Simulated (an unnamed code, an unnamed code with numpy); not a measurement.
# NaLiCl2 (invented, alpha-NaFeO2 type): hot electrons and the phonons, part 2 of 3

Aim: follow the phonons of NaLiCl2 (invented, alpha-NaFeO2 type) as the electron temperature rises. The cell was relaxed beforehand at this level; its volume lies 3.4 % under that of the starting entry.

unnamed code; DFT PBEsol, scalar-relativistic, plane waves, PAW.

So far. Step 5 (Ground state, smearing width 0.3 eV, width 0.3 eV): Against step 3 (now smearing width 0.3 eV and width 0.3 eV), the free energy stays within 0.05 meV an atom and the gap on the ground-state mesh stays at 5.47 eV. Step 6 (Phonons, smearing width 0.3 eV, width 0.3 eV): Against step 4 (now smearing width 0.3 eV and width 0.3 eV), the free energy stays within 0.05 meV an atom and the gap on the ground-state mesh stays at 5.47 eV. The relaxed cell has a = 3.758, c = 18.654 Å (conventional setting).

## (7) Self-consistent run, smearing width 0.7 eV, width 0.7 eV

Against step 5, at the same geometry, the smearing width changes.

File input.yaml:

```yaml
crystal:
  lattice:
    - [1.8791714425, 1.084939972, 6.218098092]
    - [-1.8791714425, 1.084939972, 6.218098092]
    - [0.0, -2.1698804425, 6.218098005]
  atoms:
    - { symbol: Li, position: [1.0, 0.0, 0.0] }
    - { symbol: Na, position: [0.5, 0.5, 0.5] }
    - { symbol: Cl, position: [0.2575930217, 0.2575930217, 0.2575930217] }
    - { symbol: Cl, position: [0.7424069783, 0.7424069783, 0.7424069783] }
kpoints:
  mp_grid: { grid: [9, 9, 9] }
hamiltonian:
  xc: pbesol
scf:
  occupations: { method: fermi_dirac, width: 0.7 }
  n_extra_bands: 10
output:
  forces: true
  stress: true
  eigenvalues: true
  populations: true
```

The run is started by

```sh
> dft run input.yaml --threads 4 --pin off --max-ram 8192MiB --backend cpu --events-out ev --progress --plain --runs-dir out
```

Numbers of over 12 decimals in the logs are rounded to 6 here.

Output:

```text
[...]
Crystal: 4 atoms, lattice volume = 76.064 Å³
Basis set: ecut = 420 eV, 1491 PW (Γ), FFT grids on a1−a3, a2−a3, a3, exchange–correlation on 54×54×90 points (8 copies of the dense FFT grid, shifted against one another)
Bands: 23, of which v1, the nominal top of the filled ones, is band 13 counted from 1 (12 counted from 0)
Symmetry: 12 space group operations
[...]
k-point 2: bands = [... 9 lower, 0.6141, 1.0728, 1.4088, 1.4223, 8.3103, 9.5643, 11.0911, 11.5181, ... 6 higher]
  k-point 84: bands = [... 9 lower, 1.1373, 1.2814, 1.3501, 1.4934, 8.4185, 9.1609, 10.5559, 11.4402, ... 6 higher]
--- Löwdin populations: 4 sites ---
  site symbol       q [e]
     0     Li      2.3307
     1     Na      8.3144
     2     Cl      7.6212
     3     Cl      7.6212
  spilling = 0.004328 (of n_electrons = 26.000000)
[key lines of the parts left out:]
SCF converged after 6 iterations
Free energy (F): -3807.733228 eV
Fermi energy:    5.263200 eV
P = ⅓ Tr σ = 0.1900 GPa (1.900 kbar)
```

Elapsed: 1.9 s, on 4 threads of Arm Neoverse V2, shared host; peak memory 0.43 GiB.

Against step 5 (now smearing width 0.7 eV and width 0.7 eV), the free energy moves by -7.1 meV an atom, the gap on the ground-state mesh goes from 5.47 to 5.47 eV and the pressure goes from 0.01 to 0.19 GPa.

## (8) Phonons, smearing width 0.7 eV, width 0.7 eV

The geometry of step 6 again, with the smearing width changed.

Changes to input.yaml since step 7:

```diff
@@ -18,5 +18,4 @@
 output:
-  forces: true
-  stress: true
   eigenvalues: true
-  populations: true
+phonons:
+  method: dfpt
```

Output:

```text
[...]
Crystal: 4 atoms, lattice volume = 76.064 Å³
Basis set: ecut = 420 eV, 1491 PW (Γ), exchange–correlation on 90×90×90 points (8 copies of the dense FFT grid, shifted against one another)
Bands: 23, of which v1, the nominal top of the filled ones, is band 13 counted from 1 (12 counted from 0)
Symmetry: 12 space group operations
k-points: 205 of 729 (irreducible under 2 space group operations, time reversal used)
[...]
k-point 1: bands = [... 9 lower, 1.2382, 1.2868, 1.5427, 1.5427, 7.4478, 8.7969, 11.2654, 11.6727, ... 6 higher]
  k-point 2: bands = [... 9 lower, 0.6140, 1.0728, 1.4087, 1.4222, 8.3102, 9.5642, 11.0911, 11.5180, ... 6 higher]
  k-point 204: bands = [... 9 lower, 1.1373, 1.2813, 1.3501, 1.4934, 8.4184, 9.1608, 10.5558, 11.4401, ... 6 higher]
[...]
ASR residual: 8.172e-5 → 0.000e0 eV/Å²; symmetrization residual: 9.261e-6 eV/Å²
  ASR residual per site (eV/Å²): 1.96e-5 8.17e-5 4.28e-5 4.28e-5
[...]
[key lines of the parts left out:]
SCF converged after 8 iterations
Free energy (F): -3807.733228 eV
Fermi energy:    5.263129 eV
```

Wall time 86 s (4 threads); peak memory 1.3 GiB; 5.5 min of CPU time.

Against step 6 (now smearing width 0.7 eV and width 0.7 eV), the free energy moves by -7.1 meV an atom and the gap on the ground-state mesh goes from 5.47 to 5.47 eV.

## (9) The series

This step: DFT PBEsol, scalar-relativistic, plane waves, PAW (unnamed code with numpy post-processing).

At the cell of the ground state; adiabatic phonons, no LO-TO term. Series, by row:

```
Fermi-Dirac width x as an electron temperature (eV)  electron temperature (K)  pressure change (GPa)  gap between the band sets (eV)  Fermi level - valence top (eV)  largest force component (eV/Å)  highest Γ mode (cm⁻¹)  lowest optical Γ mode (cm⁻¹)  lowest mode off Γ (cm⁻¹)
                                               0.05                       580                      0                           5.467                           2.827                         1.00e-4                  320.3                         115.5                         -
                                                0.3                      3481                      0                           5.467                           3.322                         2.00e-4                  320.3                         115.5                         -
                                                0.7                      8123                  0.184                           5.472                           3.672                          0.0158                  311.7                           115                         -
```

Frequency against Fermi-Dirac width x as an electron temperature:

```
Fermi-Dirac width x as an electron temperature (eV)  highest Γ mode (cm⁻¹)  lowest optical Γ mode (cm⁻¹)
                                              0.050                    320                           116
                                              0.300                    320                           116
                                              0.700                    312                           115
```

## (10) Dispersion with thermal carriers, carrier screening no

The reference: the carriers enter the force constants, but the long-range dipole term is left unscreened.

This step: DFT PBEsol, scalar-relativistic, plane waves, PAW (unnamed code).

input.yaml, the sections that differ from step 8:

```yaml
kpoints:
  mp_grid: { grid: [12, 12, 12] }
scf:
  occupations: { method: fermi_dirac, width: 0.3 }
  n_extra_bands: 10
phonons:
  method: dfpt
  qmesh: [2, 2, 2]
  temperatures: { t_max: 1000, t_step: 50 }
  qpath:
    path:
      - [[0.0, 0.0, 0.0], [0.5, 0.5, 0.5], [0.81303758, 0.18696242, 0.5]]
      - [[0.5, -0.18696242, 0.18696242], [0.5, 0.0, 0.0], [0.0, 0.0, 0.0], [0.34348121, -0.34348121, 0.0]]
      - [[0.65651879, 0.0, 0.34348121], [0.5, 0.0, 0.5], [0.0, 0.0, 0.0]]
    npoints: 10
# crystal, hamiltonian, output: as in step 8
```

Output:

```text
Warning: phonons: the dynamical matrix that this run interpolates holds no multipole term above the dipole-dipole one, and a site of this crystal is no centre of inversion, so its interpolated transverse optical and acoustic branches and sound speeds can stay off near Gamma, and the density of states and the thermodynamics with them. What a run solves at a wave vector of phonons.qpoints, Gamma apart, where the deck admits one, is free of this, and under fd what a larger phonons.supercell samples
[...]
Crystal: 4 atoms, lattice volume = 76.064 Å³
Basis set: ecut = 420 eV, 1491 PW (Γ), exchange–correlation on 90×90×90 points (8 copies of the dense FFT grid, shifted against one another)
Bands: 23, of which v1, the nominal top of the filled ones, is band 13 counted from 1 (12 counted from 0)
Symmetry: 12 space group operations
k-points: 189 of 1728
[...]
SCF iter   1: F=—  HF=-3807.710227 eV  |F-HF|=—  |Δ(HF+E_count)|=         —  Δρ=3.88e-3  dr2=1.48e-2  ethr=1.77e-3  ⟨swp⟩=6.8  Hψ=19776  notcnv=0
[...]
SCF iter   8: F=-3807.704965 eV  HF=-3807.704965 eV  |F-HF|=4.55e-12  |Δ(HF+E_count)|=  3.58e-10  Δρ=9.36e-8  dr2=4.30e-12  ethr=1.00e-12  ⟨swp⟩=4.0  Hψ=17302  notcnv=0
SCF 1 converged in 8 iterations: F = -3807.704965 eV  dr2 = 4.30e-12
[...]
SCF iter   9: F=-3807.704965 eV  HF=-3807.704965 eV  |F-HF|=0.00e0  |Δ(HF+E_count)|=    0.00e0  Δρ=8.68e-8  dr2=1.61e-12  ethr=1.00e-12  ⟨swp⟩=1.1  Hψ=9480  notcnv=0
SCF 2 converged in 9 iterations: F = -3807.704965 eV  dr2 = 1.61e-12
k-points: 476 of 1728 (irreducible under 2 space group operations, time reversal used)
[...]
SCF iter   5: F=-3807.704949 eV  HF=-3807.704949 eV  |F-HF|=2.27e-12  |Δ(HF+E_count)|=  3.59e-11  Δρ=5.32e-7  dr2=4.90e-11  ethr=1.00e-12  ⟨swp⟩=6.4  Hψ=51452  notcnv=0
SCF 3 converged in 5 iterations: F = -3807.704949 eV  dr2 = 4.90e-11
NSCF: frozen V_eff on 5 k-points
[...]
DFPT response loops at q = (0, 0, 0) (fractional): preconditioner auto → Kerker (q_TF=auto, 2.281 Å⁻¹) (partly filled bands, converged f_vac=0.000); β = 1.00, the filter's whole step (`scf.mixing.beta` (0.50) is not read by the response loops under this deck's `scf.mixing.preconditioner`; to damp them name `kerker` or `kerker_dos`, under which they read `scf.mixing.beta`, and type it under 1.00, their step now; both keys bind the ground state too); Broyden in place of MSR1
[...]
SCF converged after 8 iterations
Free energy (F): -3807.704965 eV
[...]
Internal energy: -3807.704783 eV  (E = F + TS)
E sigma→0 (E₀):  -3807.704874 eV
Entropy (-TS):   -0.000182 eV (-0.045 meV/atom)
Fermi energy:    4.927319 eV
[...]
--- Band table (eV; the first three rows and the last of 189) ---
  k-point 0: bands = [... 9 lower, 1.3216, 1.5885, 1.6047, 1.6047, 7.0718, 8.3947, 11.4651, 11.4651, ... 6 higher]
  k-point 1: bands = [... 9 lower, 1.2812, 1.4269, 1.5724, 1.5770, 7.2961, 8.6357, 11.3436, 11.5890, ... 6 higher]
  k-point 2: bands = [... 9 lower, 0.9825, 1.1755, 1.5018, 1.5027, 7.8605, 9.2089, 11.1481, 11.8362, ... 6 higher]
  k-point 188: bands = [... 9 lower, 1.4272, 1.4272, 1.4893, 1.4893, 8.0863, 8.7977, 10.6305, 11.6559, ... 6 higher]
--- Phonons (Γ-DFPT): 6 representative perturbations + reference (Σ response iterations 19) ---
  ASR residual: 6.335e-5 → 0.000e0 eV/Å²; symmetrization residual: 2.120e-6 eV/Å²
  ASR residual per site (eV/Å²): 1.36e-5 6.33e-5 1.18e-5 1.18e-5
[...]
Unit cell's response to a homogeneous field, on a k mesh of 12×12×12: 2 representative field directions (Σ response iterations 15)
  ε∞ (high-frequency dielectric tensor):
        2.794425     0.000000     0.000000
       -0.000000     2.794425     0.000000
        0.000000     0.000000     2.786558
  ε⁰ (static dielectric tensor): not given — the deck does not say what the cell's rigid motions are, and on a molecule in a box or a wire the rigid rotations would enter the sum over the modes at Γ. For a crystal or a slab, whose only rigid motions are the translations, set phonons.rigid_motions: translations.
  Born effective charges Z* (e; rows j = field, columns β = displacement):
    site 0:
         1.21016   -0.00000    0.00000
         0.00000    1.21016    0.00000
         0.00000    0.00000    1.05571
    site 1:
         1.05475    0.00000   -0.00000
        -0.00000    1.05475   -0.00000
         0.00000   -0.00000    1.18765
    site 2:
        -1.13246    0.00000    0.00000
         0.00000   -1.13246   -0.00000
         0.00000   -0.00000   -1.12168
    site 3:
        -1.13246   -0.00000    0.00000
        -0.00000   -1.13246   -0.00000
         0.00000   -0.00000   -1.12168
  Z* charge neutrality: 2.305e-5 e pre-enforcement
  k-mesh period / interband length: 45.1 Å / 1.30 Å = 34.73 at k = (0.0000, 0.0000, 0.0000), direct gap 5.467 eV — 14 or more, which is no proof of convergence
  optical modes at Γ without the LO–TO term, one row a degenerate level:
      ω (cm⁻¹)  modes    IR ((D/Å)²/amu)
        115.49      2             0.0000
        161.36      2             0.0098
        176.93      2            15.2983
        182.70      1             5.0231
        191.13      1             0.0000
        320.31      1             1.7351
  optical modes at Γ + LO–TO along q̂ = [1.0000, 0.0000, 0.0000]:
      ω (cm⁻¹)  modes    IR ((D/Å)²/amu)
        115.49      2             0.0000
        161.36      1             0.0049
        161.37      1             0.0000
        176.93      1             7.6492
        182.70      1             5.0231
        191.13      1             0.0000
        320.31      1             1.7351
        328.79      1             7.6541
  optical modes at Γ + LO–TO along q̂ = [0.0000, 1.0000, 0.0000]:
      ω (cm⁻¹)  modes    IR ((D/Å)²/amu)
        115.49      2             0.0000
        161.36      1             0.0049
        161.37      1             0.0000
        176.93      1             7.6492
        182.70      1             5.0231
        191.13      1             0.0000
        320.31      1             1.7351
        328.79      1             7.6541
  optical modes at Γ + LO–TO along q̂ = [0.0000, 0.0000, 1.0000]:
      ω (cm⁻¹)  modes    IR ((D/Å)²/amu)
        115.49      2             0.0000
        161.36      2             0.0098
        176.93      2            15.2983
        191.13      1             0.0000
        259.27      1             1.7109
        369.81      1             5.0473
--- Phonons (arbitrary-q DFPT): 4 irreducible q on the 2×2×2 mesh ---
  q = [0.0000, 0.0000, 0.0000] (star 1, of the zone-centre solve; hermiticity 7.47e-7, symmetrization 3.33e-7): -0.00 0.00 0.00 115.49 115.49 161.36 161.36 176.93 176.93 182.70 191.13 320.31
  q = [0.0000, 0.0000, -0.5000] (star 3, 9 solved perturbations on 476 of 1728 k-point pairs; hermiticity 5.53e-7, symmetrization 5.93e-13): 85.09 126.22 129.05 134.33 147.36 170.00 174.03 174.37 194.57 196.68 210.95 282.77
  q = [0.0000, -0.5000, -0.5000] (star 3, 6 solved perturbations in 4032 linear systems a pass and spin channel, the states on 868 of 1728 k-point pairs; hermiticity 2.08e-5, symmetrization 1.04e-5): 96.72 98.08 113.06 117.66 144.23 167.62 184.20 186.91 188.08 195.85 201.78 313.06
[...]
sum rule: each row above includes the acoustic sum rule's correction from the zone centre's row sums; it moved no ω² by more than (0.87 cm⁻¹)²
  mesh force constants: q→R imaginary residual 6.29e-18; ASR residual 6.335e-5 → 0.000e0 eV/Å²; symmetrization residual 1.882e-15 eV/Å²
  interpolated dispersion: 74 rows × 12 modes
  density of states and harmonic sums: on the 20×20×20 q-mesh, interpolated from the force constants of a 2×2×2 supercell (with the dipole–dipole term)
  largest difference from the sums on the solved wave vectors: F 6.70e-2 eV, S 9.94e-5 and C_V 3.21e-5 eV/K
  zero-point energy: 0.123726 eV/cell   skipped modes (ω ≤ 0): 3   left out of the sums: 3.13e-5 of the cell's modes: C_V's classical limit lies that fraction below 3 k_B per atom; for a crystal, a wire or a layer, F and S can be off by more, and a phonons.interpolated_qmesh denser along its periods is the remedy for the sampling
```

The job ended after 13 min (4 threads; peak memory 3.2 GiB; 50 min of CPU time).

This step gave:

```
free energy                         : -3807.7050 eV
energy at zero smearing             : -3807.7049 eV
energy per atom                     : -951.9262 eV
ε static absent                     : rigid_motions_undeclared
lowest on path                      : 0 cm⁻¹
zero point energy                   : 0.1237 eV/cell
unstable on mesh                    : no
share imaginary                     : 0
highest frequency                   : 369.8 cm⁻¹
mean frequency                      : 166.3 cm⁻¹
Debye temperature moment2           : 329 K, from the second moment of the spectrum
log mean frequency                  : 154.9 cm⁻¹
gap on the ground-state mesh        : 5.467 eV
direct gap on the ground-state mesh : 5.467 eV
```

ε∞:

```
2.79 0.00 0.00
0.00 2.79 0.00
0.00 0.00 2.79
```

Born charge (rows field, columns displacement) (e), principal values of the symmetric part by kind of site:

```
atom  atoms with these values    low  middle   high   mean
 Li1                        1   1.06    1.21   1.21   1.16
 Na2                        1   1.05    1.05   1.19   1.10
 Cl3                        2  -1.13   -1.13  -1.12  -1.13
```

In full for Cl3:

```
-1.13  0.00  0.00
 0.00 -1.13  0.00
 0.00  0.00 -1.12
```

LO-TO term included. The phonon branches at the labelled points (cm⁻¹):

```
     point  branch 1  branch 2  branch 3  branch 4  branch 9  branch 10  branch 11  branch 12
         Γ         0         0         0       116       177        191        259        370
   halfway        40        40        66       104       176        176        264        370
         T        69        69        83        83       175        175        268        370
   halfway        86        90        99       110       193        194        283        285
        H2        92       116       136       136       197        200        235        251
jump to H0        92       116       136       136       197        200        235        251
   halfway       108       110       128       136       202        203        212        263
         L        85       126       129       134       195        197        211        283
   halfway        65        76       113       121       185        192        269        308
         Γ         0         0         0       116       183        191        314        334
   halfway        80        90       115       123       190        197        252        306
        S0        93       119       130       138       192        206        232        250
jump to S2        93       119       130       138       192        206        232        250
   halfway        90       106       128       130       192        199        203        295
         F        97        98       113       118       188        196        202        313
   halfway        71        75       111       121       184        187        263        324
         Γ         0         0         0       116       182        191        305        342
```

Tetrahedra on 20 20 20, mean over bins of 5 cm⁻¹. Table of phonon density of states by wavenumber; read off at these points:

```
wavenumber (cm⁻¹)  phonon density of states (1/cm⁻¹/cell)
                2                                  1.0e-5
               12                                  2.5e-4
               22                                 0.00109
               32                                 0.00249
               42                                 0.00453
               52                                 0.00762
               62                                  0.0124
               72                                  0.0204
               82                                  0.0326
               92                                  0.0687
              102                                  0.0599
              112                                  0.0755
              118                                   0.089
              122                                  0.0842
              132                                  0.0453
              142                                  0.0475
              152                                  0.0391
              162                                  0.0781
              172                                   0.123
              182                                  0.0975
              192                                   0.141
              202                                  0.0396
              212                                  0.0154
              222                                  0.0160
              232                                  0.0138
              242                                 0.00816
              252                                 0.00953
              262                                  0.0111
              272                                  0.0200
              278                                  0.0277
              282                                  0.0270
              292                                  0.0195
              302                                  0.0173
              312                                  0.0155
              322                                 0.00745
              332                                 0.00362
              342                                 0.00231
              352                                 0.00176
              362                                 0.00139
              372                                       0
```

Harmonic. Thermo, by row:

```
T (K)  F_vib (meV/atom)  S (J/mol-atom/K)  C_V (J/mol-atom/K)
    0             30.93                 0                   0
   50             30.57             2.651               6.586
  100             27.23             10.44               15.88
  150             19.87             17.77               20.02
  200              9.03             23.83               21.94
  250             -4.65             28.84               22.94
  300            -20.73             33.08               23.52
  350            -38.84             36.74               23.88
  400            -58.72             39.94               24.12
  450            -80.18             42.79               24.29
  500              -103             45.36               24.41
  550            -127.2             47.69                24.5
  600            -152.4             49.83               24.57
  650            -178.8              51.8               24.63
  700            -206.1             53.62               24.67
  750            -234.3             55.33                24.7
  800            -263.4             56.92               24.73
  850            -293.3             58.42               24.76
  900            -323.9             59.84               24.78
  950            -355.3             61.18               24.79
 1000            -387.3             62.45               24.81
```

(Continued in part 3 of 3.)

[Launcher and loader lines and one remark on files are left out of these logs.]

[Logs are printed without paths, hosts, clocks, repeated set-up lines and the standing remarks that a program may print on its own settings, such as how far it seeks lower states.]

[Hosts, paths, dates, database ids (printed as entryN), source tags and the programs' standing remarks are cut or masked in the printed files.]
